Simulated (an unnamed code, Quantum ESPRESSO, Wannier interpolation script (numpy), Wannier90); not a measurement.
# free-standing triangular V monolayer, spacing 3.216 A: anisotropy of the anomalous Hall effect, part 2 of 2

The moments of free-standing triangular V monolayer, spacing 3.216 A are set along different axes. Does the Hall vector follow them, and does its size change?

unnamed code; PBE, plane waves, spinors with spin–orbit coupling; Wannier interpolation.

So far. Step 4 (Sums over the zone): On the meshes from coarse to fine the spin Hall component z:xy at 300 K reads -0.025, -0.034 and -0.033 (hbar/e) e²/h. The value is small, and the last step changes it by about 0.001. Step 5 (SCF on spinors, the unnamed code): The run ends ferromagnetic, in the typed pattern.

## 6. The Wannier set

Level of this step: PBE plane-wave DFT on spinors with spin-orbit coupling, norm-conserving fully relativistic potentials; Wannier functions (unnamed code).

The Wannier step is made anew for this run.

Trial orbitals: V 4s, V 4p and V 3d (18 spinor functions). The windows are counted from the Fermi energy of the run before: outer to 38.0 eV above it, frozen to 3.0 eV.

Contents of input.yaml:

```yaml
crystal:
  lattice:
    - [3.216, 0.0, 0.0]
    - [-1.608, 2.785138, 0.0]
    - [0.0, 0.0, 14.0]
  atoms:
    - { symbol: V, position: [0.0, 0.0, 0.5], spin: 1.5, spin_axis: [1.0, 0.0, 0.0] }
kpoints:
  mp_grid: { grid: [8, 8, 1] }
scf:
  occupations: { method: fermi_dirac, width: 0.05 }
  n_extra_bands: 15
  max_iter: 120
hamiltonian:
  xc: pbe
  pseudopotentials: { kind: nc_fr }
magnetization:
  noncollinear: true
  spin_orbit: true
basis:
  ecutwfc: 910.0
checkpoint:
  read: ck
  post_process_only: true
output:
  wannier:
    kmesh: [5, 5, 1]
    projections:
      - { species: V, l: s, shell: 4 }
      - { species: V, l: p, shell: 4 }
      - { species: V, l: d, shell: 3 }
    seedname: w
    disentanglement:
      window: [-6.08, 36.28]
      frozen_window: [-6.08, 1.28]
      conv_tol: 1.0e-07
      mix: 1.0
    minimise: true
    conv_tol: 1.0e-05
    max_iter: 1500
    write_tb: true
    ahc: { kmesh: [15, 15, 1], sigma_tolerance_s_per_cm: 25.0 }
```

Started as:

```console
> dft run input.yaml --threads 2 --pin off --max-ram 6144MiB --backend cpu --events-out ev --progress --plain --runs-dir out
```

Numbers of over 12 decimals in the logs are rounded to 6 here.

The program printed:

```text
[...]
V: the file doesn't list 4p, so it is added from the neutral free atom
[...]
Crystal: 1 atoms, lattice volume = 125.398 Å³
Basis set: ecut = 910 eV, 7743 PW (Γ)
Bands: 28, of which v1, the nominal top of the filled ones, is band 13 counted from 1 (12 counted from 0)
Symmetry: 4 space group operations + 4 with time reversal
[...]
k-points: 21 of 64
[...]
WARN: <dir> 40 periodic images of 40 elements of H(R) lie 4.88e-4 to 1.95e-3 Å beyond their element's nearest image, near the 9.77e-4 Å window within which an element is shared among its images; whether they share it moves the interpolated H(k) by 1.9e-2 eV (Frobenius norm, root mean square over the Brillouin zone); at the model's own mesh points H(k) does not change
[key lines of the parts left out:]
Magnetization: |M| = 3.8525 μB,  M = (+3.8525, +0.0000, -0.0000) μB
Free energy (F): -2005.274940 eV
Fermi energy:    -1.720386 eV
```

Wall time 5.9 min (2 threads of Arm Neoverse V2, shared host); peak memory 2.3 GiB; 12 min of CPU time.

This step gave:

```
gauge-invariant spread                         : 16.64 Å²
total spread                                   : 21.50 Å²
line searches of the spread                    : 81
subspace iterations                            : 49
mean miss of frozen states between mesh points : 0.01777 eV
```

The run warns that some states missed the solver's threshold; the test on the path below shows whether that reached the model.

## 7. Interpolation on dense meshes

The script again builds its own model from the overlaps and sums it.

Contents of berry.in:

```
seed = w
model = projections
fermi_energy = -1.72039
temperature = 300
threads = 2
electrons = 5
moments = 2.701 -0.000 -0.000
meshes = 60 60 1  125 125 1  190 190 1
reduce_mesh = true
outer_window = -6.08 36.23
frozen_window = -6.08 1.28
subspace_iterations = 15
spread_steps = 150
start = atomic
l_leaves_out = 2  # p shells of the metals
broadening = 0.1
plane = -0.5 -0.5 -0.0  1 0 0  0 1 0
plane_points = 61
node_window = 0.2
node_mesh = 14
tight_binding_limit = true
bands_file = bands.tsv
path = 0 0 0  0.49999998 2.71e-08 0  0.33333332 0.33333337 0  0 0 0
check_window = 1.5
```

Started as:

```console
> python berry.py berry.in
```

The program printed:

```text
Wannier interpolation of Berry-phase quantities

 bands 156, functions 18, k-points 25 (5 5 1), neighbours 8
 states in the outer window: 133 to 147; frozen: 10 to 12
 subspace: Omega_I = 16.5776 A^2 after 15 iterations; least singular value of the projections 1.48e-01; spread descent 150 steps; share on the trial orbitals 0.9560
 total spread 21.8715 A^2
   n      centre (A)                     spread (A^2)
   1    0.0340    0.1373    7.9352     1.6202
   2   -0.0373   -0.0095    7.9660     1.6357
   3   -0.0380   -0.0738    6.0077     1.6512
   4    0.0320    0.0094    6.0098     1.6502
   5    0.6881    0.0466    6.9647     1.2231
   6    0.6826    0.0527    7.0865     1.2206
[...]
sums are averaged over 8 operations of the point group (4 with time reversal)
 Fermi level of the model for 5 electrons at 300 K: -1.6707 eV (+50 meV from the typed one)

 bands on the path within 1.5 eV of the Fermi level: miss against the run's own, r.m.s. 41.4 meV, largest 287 meV (609 levels)
 model ready after 5 s

 anomalous Hall conductivity at the Fermi level (S/cm)
   mesh            T = 0: yz          zx          xy    |  T: yz          zx          xy       seconds   points summed
   60   60    1         -0.6         0.0         0.0  |        -0.7         0.0         0.0       0.9      3600
  125  125    1         -0.6         0.0         0.0  |        -0.6         0.0         0.0       1.0      4225
  190  190    1         -0.6         0.0         0.0  |        -0.6         0.0         0.0       2.2      9525
 mesh 60 60 1: spin Hall z:xy x:yz y:zx     -13.9       1.0      -3.3; orbital     763.7    -135.7      64.7; Nernst  -0.004   0.000   0.000
 mesh 125 125 1: spin Hall z:xy x:yz y:zx      -9.0       1.0      -3.9; orbital     764.1    -135.9      63.8; Nernst  -0.004   0.000   0.000
 mesh 190 190 1: spin Hall z:xy x:yz y:zx     -11.3       1.0      -3.7; orbital     763.8    -135.9      64.1; Nernst  -0.004   0.000   0.000
 without the off-diagonal position elements, mesh 125 125 1, at T:         0.8         0.0         0.0
 largest part removed by the averaging on the shifted mesh 60 60 1 (noise of model and mesh): ahc 1, shc 6, ohc 57

 at the Fermi level, T = 300 K: states below 5.000, density of states 2.529 /eV a cell
 anomalous Nernst conductivity yz zx xy (A/(m K)):    -0.004     0.000     0.000
 plasma energies xx yy zz (eV):    2.812    2.776    0.000
 spin moment of the model (muB):    3.886    0.000    0.000
 orbital moment about the atoms (muB):  -0.0620   0.0000   0.0000
 spin Hall conductivity ((hbar/e) S/cm); rows current, columns field
   x         0.0        0.0        0.0
             0.0        0.0        1.0
             0.0        7.7        0.0
   y         0.0        0.0        0.9
             0.0        0.0        0.0
            -3.7        0.0        0.0
   z         0.0      -11.3        0.0
            19.3        0.0        0.0
             0.0        0.0        0.0
 orbital (atom-centred) Hall conductivity ((hbar/e) S/cm); rows current, columns field
   x         0.0        0.0        0.0
             0.0        0.0     -135.9
             0.0      -75.7        0.0
   y         0.0        0.0      135.8
             0.0        0.0        0.0
            64.1        0.0        0.0
   z         0.0      763.8        0.0
          -743.4        0.0        0.0
             0.0        0.0        0.0
[...]
curvature map on 61 x 61 points: largest |Omega| x y z (A^2)        0.8        0.6       49.3

 touching points of neighbouring bands within 0.2 eV: 4 found (0 s; the search isn't exhaustive)
    k (fractional)              lower band  E-EF (eV)  Chern number
   0.4280  -0.2219   0.0000        5      -0.046 line or unresolved
  -0.2178   0.3091   0.0000        6       0.168 line or unresolved
  -0.4280   0.2233   0.0000        5      -0.046 line or unresolved
   0.0025  -0.4306   0.0000        5       0.122 line or unresolved

 done after 11 s
```

Wall time 11 s (2 threads); peak memory 0.4 GiB.

Counting electrons on the dense mesh moves the Fermi energy by +50 meV from the typed one; the mesh and smearing of the self-consistent run and the miss of the model all enter. All sums of the script use the moved value.

The model follows the run's bands within 1.5 eV of the Fermi energy to 41 meV r.m.s. and 287 meV at worst, inside the 50 and 400 meV that were set as limits.

The magnetic point group allows no Hall current in the plane, so the Hall and Nernst sums vanish at every filling.

## 8. Trends

| run | Hall conductance, xy (e²/h) | miss along the path near the Fermi energy, r.m.s. (eV) |
| --- | --- | --- |
| spin along (0.00, 0.00, 1.00) | -0.166 | 0.0403 |
| spin along (1.00, 0.00, 0.00) | 0 | 0.0414 |

## 9. Outcome

| Quantity | Value |
| --- | --- |
| Hall conductance, xy, spin along (0.00, 0.00, 1.00) | -0.166 e²/h |
| Hall conductance, xy, spin along (1.00, 0.00, 0.00) | 0 e²/h |

**Reading.** The sheet's Hall conductance is -0.166 e²/h with the spin along the normal and 0 e²/h with it in the plane, where the symmetry of this direction forbids it at every filling. Some of the Wannier steps also ran the program's own minimisation, which isn't used in the sums. The free energies of the axes agree within 0.05 meV a cell, too close to name an easy axis. Only the intrinsic part is computed; wherever there are carriers, scattering adds side-jump and skew parts of either sign. The typed magnetic state was kept; it was not shown to be the lowest, and a real sample may order otherwise. The atoms were not relaxed.

[Logs and program files are shortened in this print: banners, set-up blocks, solver, clock and traceback lines can be left out without a mark of their own.]

[Logs are printed without paths, hosts, clocks, repeated set-up lines and the standing remarks that a program may print on its own settings, such as how far it seeks lower states.]

[Hosts, paths, dates, database ids (printed as entryN), source tags and the programs' standing remarks are cut or masked in the printed files.]

[Where a cell is said to come from a database of computed structures, the database is the Materials Project.]

[Lattice constants of own cells that a recipe calls measured were typed without a cited source.]

[This study's Quantum ESPRESSO runs used version 7.5.]
